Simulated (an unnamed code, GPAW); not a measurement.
# A 6-layer slab of Sr(111): converging a work function, part 2 of 3

How do cutoff, mesh, smearing and the dipole layer change the work function of a 6-layer slab of Sr(111)?

GPAW 26.7.0 and the unnamed code; unnamed-code plane waves; slab in vacuum with a dipole correction, relaxation (the session's first sound run).

So far, upper work function (eV): step 2 (relaxation) 2.67.

## (3) The slab's potential

The work function is the vacuum plateau of the electrostatic potential less the Fermi level; a dipole layer lets the two faces have plateaus of their own.

This step: GPAW, PAW setups; slab in vacuum (GPAW 26.7.0).

run.py reads:

```python
import json
import numpy as np
from ase import Atoms
from gpaw import GPAW, PW

slab = Atoms(
    ['Sr', 'Sr', 'Sr', 'Sr', 'Sr', 'Sr'],
    positions=[
        [2.14960, 1.24107, 7.00000],
        [4.29921, 2.48215, 10.51029],
        [0.00000, 0.00000, 14.02058],
        [2.14960, 1.24107, 17.49332],
        [4.29921, 2.48215, 20.97124],
        [-0.00000, 0.00000, 24.36274]],
    cell=[[4.29921, 0.0, 0.0], [2.1496, 3.72322, 0.0], [0.0, 0.0, 31.55145]],
    pbc=[True, True, False])

slab.calc = GPAW(mode=PW(400), xc='PBE', kpts={'size': (9, 9, 1), 'gamma': True},
                 occupations={'name': 'fermi-dirac', 'width': 0.1}, nbands='140%',
                 convergence={'density': 1e-05}, maxiter=200,
                 poissonsolver={'dipolelayer': 'xy'},
                 symmetry={'tolerance': 1e-3}, txt='slab.txt')
result = {}
energy = slab.get_potential_energy()
fermi = slab.calc.get_fermi_level()
v = slab.calc.get_electrostatic_potential().mean((0, 1)) - fermi
n = slab.calc.get_pseudo_density().mean((0, 1))
L = slab.cell[2, 2]
z = np.arange(len(v)) * L / len(v)
low, high = slab.positions[:, 2].min(), slab.positions[:, 2].max()
below, above = np.interp([low - 4.8, high + 4.8], z, v)
slopes = [np.interp(x, z, np.gradient(v, z)) for x in (low - 4.8, high + 4.8)]
eps = np.array([[slab.calc.get_eigenvalues(k, s) for k in range(len(slab.calc.get_ibz_k_points()))]
                for s in range(slab.calc.get_number_of_spins())]) - fermi
top, bottom = eps[eps < 0].max(), eps[eps > 0].min()
dipole = slab.get_dipole_moment()[2]
print(f'energy {energy:.4f} eV, Fermi level {fermi:.4f} eV, dipole {dipole:.5f} e A')
print(f'potential 4.8 A off the faces, from the Fermi level: lower {below:.4f} eV, upper {above:.4f} eV')
print(f'slope of the potential there: lower {slopes[0]:.5f}, upper {slopes[1]:.5f} eV/A')
print(f'nearest levels on the mesh: {top:.4f} and {bottom:.4f} eV')
print('magnetic moment', round(slab.get_magnetic_moment(), 3))
result.update(energy=energy, fermi=fermi, dipole=dipole, below=below, above=above, slopes=slopes, edges=[top, bottom],
              z=z.tolist(), v=v.tolist(), n=n.tolist(), positions=slab.positions.tolist(),
              forces=slab.get_forces(apply_constraint=False).tolist(), moments=slab.get_magnetic_moments().tolist())
json.dump(result, open('result.json', 'w'))
```

On the command line:

```
> OMP_NUM_THREADS=1 OPENBLAS_NUM_THREADS=1 python run.py
```

Output:

```text
energy -9.3032 eV, Fermi level 1.4777 eV, dipole 0.00282 e A
potential 4.8 A off the faces, from the Fermi level: lower 2.7067 eV, upper 2.6747 eV
slope of the potential there: lower -0.00947, upper 0.00939 eV/A
nearest levels on the mesh: -0.0247 and 0.0094 eV
magnetic moment 0.0
```

This step gave:

```yaml
dipole_along_the_normal: 0.002823 e·Å
levels_nearest_the_fermi_level_on_the_mesh: -0.02467, 0.009450 eV from the Fermi level
upper_work_function: 2.675 eV
lower_work_function: 2.707 eV
```

The electrostatic potential energy of an electron (without an applied field's), less the Fermi level, planar mean oscillates, so the rows of the table below give means over windows of 3.43 Å about each position, cut where the curve ends. Its maxima inside the range that stand out by 2 % of the span (Å: eV): 8.8: 1.66, 12.2: 1.66, 15.8: 1.61, 19.2: 1.60, 22.6: 1.47. Its minima: 7.0: -12.9, 10.5: -12.7, 14.1: -12.7, 17.5: -12.8, 20.9: -12.6, 24.4: -12.8.

Electrostatic potential energy of an electron (without an applied field's), less the Fermi level, planar mean against z; means over each step:

z (Å), electrostatic potential energy of an electron (without an applied field's), less the Fermi level, planar mean (eV) and a bar from the least value:
```
     1.72        2.7 ##############################
     5.15       -0.2 ################
     8.58       -3.3 ##
    12.01       -3.3 ##
    15.44       -3.4 #
    18.87       -3.4 #
    22.30       -3.7 
    25.73       -2.3 #######
    29.16        2.7 ##############################
```

The pseudo valence density, planar mean oscillates, so the rows of the table below give means over windows of 3.43 Å about each position, cut where the curve ends. Its maxima inside the range that stand out by 2 % of the span (Å: e/Å³): 7.1: 0.475, 10.5: 0.481, 14.0: 0.474, 17.6: 0.465, 21.0: 0.476, 24.5: 0.470. Its minima: 8.8: 0.0410, 12.2: 0.0410, 15.7: 0.0423, 19.3: 0.0417, 22.8: 0.0443.

The pseudo valence density, planar mean by z; means over each step:

| z (Å) | pseudo valence density, planar mean (e/Å³) |
| --- | --- |
| 1.72 | 1.5e-4 |
| 5.15 | 0.0716 |
| 8.58 | 0.173 |
| 12.01 | 0.173 |
| 15.44 | 0.178 |
| 18.87 | 0.177 |
| 22.30 | 0.186 |
| 25.73 | 0.134 |
| 29.16 | 3.5e-4 |

Force by atom:

| atom | x (eV/Å) | y (eV/Å) | z (eV/Å) | size |
| --- | --- | --- | --- | --- |
| Sr1 | 0.0000 | 0.0000 | 0.0717 | 0.0717 |
| Sr2 | 0.0000 | 0.0000 | -0.0518 | 0.0518 |
| Sr3 | 0.0000 | 0.0000 | -0.0280 | 0.0280 |
| Sr4 | 0.0000 | 0.0000 | 0.0045 | 0.0045 |
| Sr5 | 0.0000 | 0.0000 | -0.0095 | 0.0095 |
| Sr6 | 0.0000 | 0.0000 | 0.0146 | 0.0146 |

The potential is flat to 0.009 eV/Å where it is read, so the vacuum is wide enough. The geometry is the other program's minimum; here the largest force on a free atom is 0.015 eV/Å.

## (4) Cutoff 200

The cutoff limits how sharply the smooth valence waves can vary, which tells mostly near the atoms.

run.py: that of step 3 with these lines changed.

```diff
@@ -17,3 +17,3 @@
 
-slab.calc = GPAW(mode=PW(400), xc='PBE', kpts={'size': (9, 9, 1), 'gamma': True},
+slab.calc = GPAW(mode=PW(200), xc='PBE', kpts={'size': (9, 9, 1), 'gamma': True},
                  occupations={'name': 'fermi-dirac', 'width': 0.1}, nbands='140%',
```

Output:

```text
energy -7.6684 eV, Fermi level 1.4841 eV, dipole 0.00274 e A
potential 4.8 A off the faces, from the Fermi level: lower 2.7068 eV, upper 2.6747 eV
slope of the potential there: lower -0.00972, upper 0.00958 eV/A
nearest levels on the mesh: -0.0233 and 0.0036 eV
magnetic moment 0.0
```

The run finished. A setting was moved off its sound value on purpose, so it serves as a test and not as the result.

The fault put into the input: a cutoff under that of the base run: the energy of the cell lies 1.6 eV from the base value (ecut = 200).

The two runs compared:

| quantity | this run | sound run | difference |
| --- | --- | --- | --- |
| upper work function (eV) | 2.6747 | 2.6747 | 5.0e-5 |
| lower work function (eV) | 2.7068 | 2.7067 | 1.1e-4 |

## (5) Cutoff 300

The cutoff limits how sharply the smooth valence waves can vary, which tells mostly near the atoms.

run.py: that of step 4 with these lines changed.

```diff
@@ -17,3 +17,3 @@
 
-slab.calc = GPAW(mode=PW(200), xc='PBE', kpts={'size': (9, 9, 1), 'gamma': True},
+slab.calc = GPAW(mode=PW(300), xc='PBE', kpts={'size': (9, 9, 1), 'gamma': True},
                  occupations={'name': 'fermi-dirac', 'width': 0.1}, nbands='140%',
```

Output:

```text
energy -9.1285 eV, Fermi level 1.4777 eV, dipole 0.00300 e A
potential 4.8 A off the faces, from the Fermi level: lower 2.7074 eV, upper 2.6752 eV
slope of the potential there: lower -0.00941, upper 0.00943 eV/A
nearest levels on the mesh: -0.0247 and 0.0099 eV
magnetic moment 0.0
```

The run finished. A setting was moved off its sound value on purpose, so it serves as a test and not as the result.

The fault put into the input: a cutoff under that of the base run: the energy of the cell lies 0.17 eV from the base value (ecut = 300).

Side by side:

| quantity | this run | sound run | difference |
| --- | --- | --- | --- |
| dipole along the normal (e·Å) | 0.0030033 | 0.0028227 | 1.8e-4 |
| upper work function (eV) | 2.6752 | 2.6747 | 5.1e-4 |
| lower work function (eV) | 2.7074 | 2.7067 | 7.4e-4 |

## (6) Cutoff 700: ecut = 700

The cutoff limits how sharply the smooth valence waves can vary, which tells mostly near the atoms.

run.py: that of step 5 with these lines changed.

```diff
@@ -17,3 +17,3 @@
 
-slab.calc = GPAW(mode=PW(300), xc='PBE', kpts={'size': (9, 9, 1), 'gamma': True},
+slab.calc = GPAW(mode=PW(700), xc='PBE', kpts={'size': (9, 9, 1), 'gamma': True},
                  occupations={'name': 'fermi-dirac', 'width': 0.1}, nbands='140%',
```

Output:

```text
energy -9.4155 eV, Fermi level 1.4781 eV, dipole 0.00287 e A
potential 4.8 A off the faces, from the Fermi level: lower 2.7070 eV, upper 2.6746 eV
slope of the potential there: lower -0.00942, upper 0.00934 eV/A
nearest levels on the mesh: -0.0247 and 0.0094 eV
magnetic moment 0.0
```

This step gave:

```
dipole along the normal                    : 0.002870 e·Å
levels nearest the Fermi level on the mesh : -0.02466, 0.009373 eV from the Fermi level
```

The electrostatic potential energy of an electron (without an applied field's), less the Fermi level, planar mean oscillates, so the rows of the table below give means over windows of 3.46 Å about each position, cut where the curve ends. Its maxima inside the range that stand out by 2 % of the span (Å: eV): 8.8: 1.67, 12.2: 1.66, 15.8: 1.61, 19.2: 1.60, 22.7: 1.46. Its minima: 6.9: -12.7, 10.5: -12.7, 14.0: -12.8, 17.5: -12.7, 20.9: -12.6, 24.4: -12.8.

Electrostatic potential energy of an electron (without an applied field's), less the Fermi level, planar mean against z; means over each step:

| z (Å) | electrostatic potential energy of an electron (without an applied field's), less the Fermi level, planar mean (eV) |
| --- | --- |
| 1.73 | 2.70 |
| 5.19 | -0.448 |
| 8.65 | -3.31 |
| 12.11 | -3.31 |
| 15.57 | -3.46 |
| 19.03 | -3.43 |
| 22.49 | -3.77 |
| 25.95 | -1.44 |
| 29.41 | 2.67 |

The pseudo valence density, planar mean by z:

| z (Å) | pseudo valence density, planar mean (e/Å³) |
| --- | --- |
| 1 | 1.1e-5 |
| 2 | 6.7e-5 |
| 3 | 4.2e-4 |
| 4 | 0.00245 |
| 5 | 0.0114 |
| 6 | 0.0744 |
| 7 | 0.476 |
| 8 | 0.0823 |
| 9 | 0.0427 |
| 10 | 0.257 |
| 11 | 0.268 |
| 12 | 0.0432 |
| 13 | 0.0782 |
| 14 | 0.480 |
| 15 | 0.0862 |
| 16 | 0.0441 |
| 17 | 0.267 |
| 18 | 0.259 |
| 19 | 0.0432 |
| 20 | 0.0879 |
| 21 | 0.472 |
| 22 | 0.0792 |
| 23 | 0.0487 |
| 24 | 0.340 |
| 25 | 0.196 |
| 26 | 0.0188 |
| 27 | 0.00442 |
| 28 | 7.9e-4 |
| 29 | 1.3e-4 |
| 30 | 2.0e-5 |

Force by atom:

| atom | x (eV/Å) | y (eV/Å) | z (eV/Å) | size |
| --- | --- | --- | --- | --- |
| Sr1 | 0.0000 | 0.0000 | 0.0707 | 0.0707 |
| Sr2 | 0.0000 | 0.0000 | -0.0518 | 0.0518 |
| Sr3 | 0.0000 | 0.0000 | -0.0286 | 0.0286 |
| Sr4 | 0.0000 | 0.0000 | 0.0043 | 0.0043 |
| Sr5 | 0.0000 | 0.0000 | -0.0096 | 0.0096 |
| Sr6 | 0.0000 | 0.0000 | 0.0150 | 0.0150 |

The upper face's work function is 2.675 eV, against 2.675 eV in the first plane-wave PBE run at this geometry.

## (7) K mesh 3×3

The mesh in the plane samples the bands: a metal's Fermi level needs it dense, and band edges must lie on it.

run.py: that of step 6 with these lines changed.

```diff
@@ -17,3 +17,3 @@
 
-slab.calc = GPAW(mode=PW(700), xc='PBE', kpts={'size': (9, 9, 1), 'gamma': True},
+slab.calc = GPAW(mode=PW(400), xc='PBE', kpts={'size': (3, 3, 1), 'gamma': True},
                  occupations={'name': 'fermi-dirac', 'width': 0.1}, nbands='140%',
```

Output:

```text
energy -8.9159 eV, Fermi level 1.4485 eV, dipole 0.00340 e A
potential 4.8 A off the faces, from the Fermi level: lower 2.8335 eV, upper 2.7951 eV
slope of the potential there: lower -0.00909, upper 0.00893 eV/A
nearest levels on the mesh: -0.0560 and 0.0786 eV
magnetic moment 0.0
```

The run finished with changed settings (kpts = [3, 3]); it serves as a test.

Side by side:

| quantity | this run | sound run | difference |
| --- | --- | --- | --- |
| dipole along the normal (e·Å) | 0.0033958 | 0.0028227 | 5.7e-4 |
| upper work function (eV) | 2.7951 | 2.6747 | 0.120 |
| lower work function (eV) | 2.8335 | 2.7067 | 0.127 |

One result that differs is the lower work function, 2.83 eV against 2.71 eV.

## (8) K mesh 5×5

The mesh in the plane samples the bands: a metal's Fermi level needs it dense, and band edges must lie on it.

run.py: that of step 7 with these lines changed.

```diff
@@ -17,3 +17,3 @@
 
-slab.calc = GPAW(mode=PW(400), xc='PBE', kpts={'size': (3, 3, 1), 'gamma': True},
+slab.calc = GPAW(mode=PW(400), xc='PBE', kpts={'size': (5, 5, 1), 'gamma': True},
                  occupations={'name': 'fermi-dirac', 'width': 0.1}, nbands='140%',
```

Output:

```text
energy -9.3208 eV, Fermi level 1.4559 eV, dipole 0.00266 e A
potential 4.8 A off the faces, from the Fermi level: lower 2.7031 eV, upper 2.6730 eV
slope of the potential there: lower -0.00891, upper 0.00886 eV/A
nearest levels on the mesh: -0.0149 and 0.1067 eV
magnetic moment 0.0
```

The run finished with changed settings (kpts = [5, 5]); it serves as a test.

The two runs compared:

| quantity | this run | sound run | difference |
| --- | --- | --- | --- |
| upper work function (eV) | 2.6730 | 2.6747 | -0.00167 |
| lower work function (eV) | 2.7031 | 2.7067 | -0.00355 |

## (9) K mesh 14×14: kpts = [14, 14]

The mesh in the plane samples the bands: a metal's Fermi level needs it dense, and band edges must lie on it.

run.py: that of step 8 with these lines changed.

```diff
@@ -17,3 +17,3 @@
 
-slab.calc = GPAW(mode=PW(400), xc='PBE', kpts={'size': (5, 5, 1), 'gamma': True},
+slab.calc = GPAW(mode=PW(400), xc='PBE', kpts={'size': (14, 14, 1), 'gamma': True},
                  occupations={'name': 'fermi-dirac', 'width': 0.1}, nbands='140%',
```

Output:

```text
energy -9.3105 eV, Fermi level 1.4766 eV, dipole 0.00287 e A
potential 4.8 A off the faces, from the Fermi level: lower 2.7081 eV, upper 2.6756 eV
slope of the potential there: lower -0.00943, upper 0.00936 eV/A
nearest levels on the mesh: -0.0054 and 0.0399 eV
magnetic moment 0.0
```

This step gave:

```yaml
dipole_along_the_normal: 0.002868 e·Å
levels_nearest_the_fermi_level_on_the_mesh: -0.005352, 0.03985 eV from the Fermi level
upper_work_function: 2.676 eV
lower_work_function: 2.708 eV
```

The upper face's work function is 2.676 eV, against 2.675 eV in the first plane-wave PBE run at this geometry.

## (10) Scheme Methfessel-Paxton of order 0 (Gaussian), smearing 0.2

Smearing changes the occupations near the Fermi level, and with them the level itself. Smearing helps the SCF of a metal converge, but it blurs occupations at band edges near the Fermi level.

run.py: that of step 9 with these lines changed.

```diff
@@ -17,4 +17,4 @@
 
-slab.calc = GPAW(mode=PW(400), xc='PBE', kpts={'size': (14, 14, 1), 'gamma': True},
-                 occupations={'name': 'fermi-dirac', 'width': 0.1}, nbands='140%',
+slab.calc = GPAW(mode=PW(400), xc='PBE', kpts={'size': (9, 9, 1), 'gamma': True},
+                 occupations={'name': 'methfessel-paxton', 'width': 0.2}, nbands='140%',
                  convergence={'density': 1e-05}, maxiter=200,
```

Output:

```text
energy -9.3010 eV, Fermi level 1.4924 eV, dipole 0.00309 e A
potential 4.8 A off the faces, from the Fermi level: lower 2.6839 eV, upper 2.6491 eV
slope of the potential there: lower -0.00927, upper 0.00910 eV/A
nearest levels on the mesh: -0.0020 and 0.0479 eV
magnetic moment 0.0
```

This step gave:

* dipole along the normal: 0.003085 e·Å
* levels nearest the Fermi level on the mesh: -0.001966, 0.04792 eV from the Fermi level
* upper work function: 2.649 eV
* lower work function: 2.684 eV

Table of electrostatic potential energy of an electron (without an applied field's), less the Fermi level, planar mean by z:

| z (Å) | electrostatic potential energy of an electron (without an applied field's), less the Fermi level, planar mean (eV) |
| --- | --- |
| 0 | 2.67 |
| 1 | 2.69 |
| 2 | 2.69 |
| 3 | 2.67 |
| 4 | 2.55 |
| 5 | 1.90 |
| 6 | -1.25 |
| 7 | -12.8 |
| 8 | -0.688 |
| 9 | 1.44 |
| 10 | -6.28 |
| 11 | -6.66 |
| 12 | 1.38 |
| 13 | -0.517 |
| 14 | -12.7 |
| 15 | -0.805 |
| 16 | 1.37 |
| 17 | -6.58 |
| 18 | -6.36 |
| 19 | 1.39 |
| 20 | -0.867 |
| 21 | -12.6 |
| 22 | -0.436 |
| 23 | 0.988 |
| 24 | -8.85 |
| 25 | -4.73 |
| 26 | 1.23 |
| 27 | 2.39 |
| 28 | 2.61 |
| 29 | 2.65 |
| 30 | 2.65 |
| 31 | 2.65 |

The upper face's work function is 2.649 eV, against 2.675 eV in the first plane-wave PBE run at this geometry.

(Continued in part 3 of 3.)

[Logs are printed without paths, hosts, clocks, repeated set-up lines and the standing remarks that a program may print on its own settings, such as how far it seeks lower states.]

[Hosts, paths, dates, database ids (printed as entryN), source tags and the programs' standing remarks are cut or masked in the printed files.]
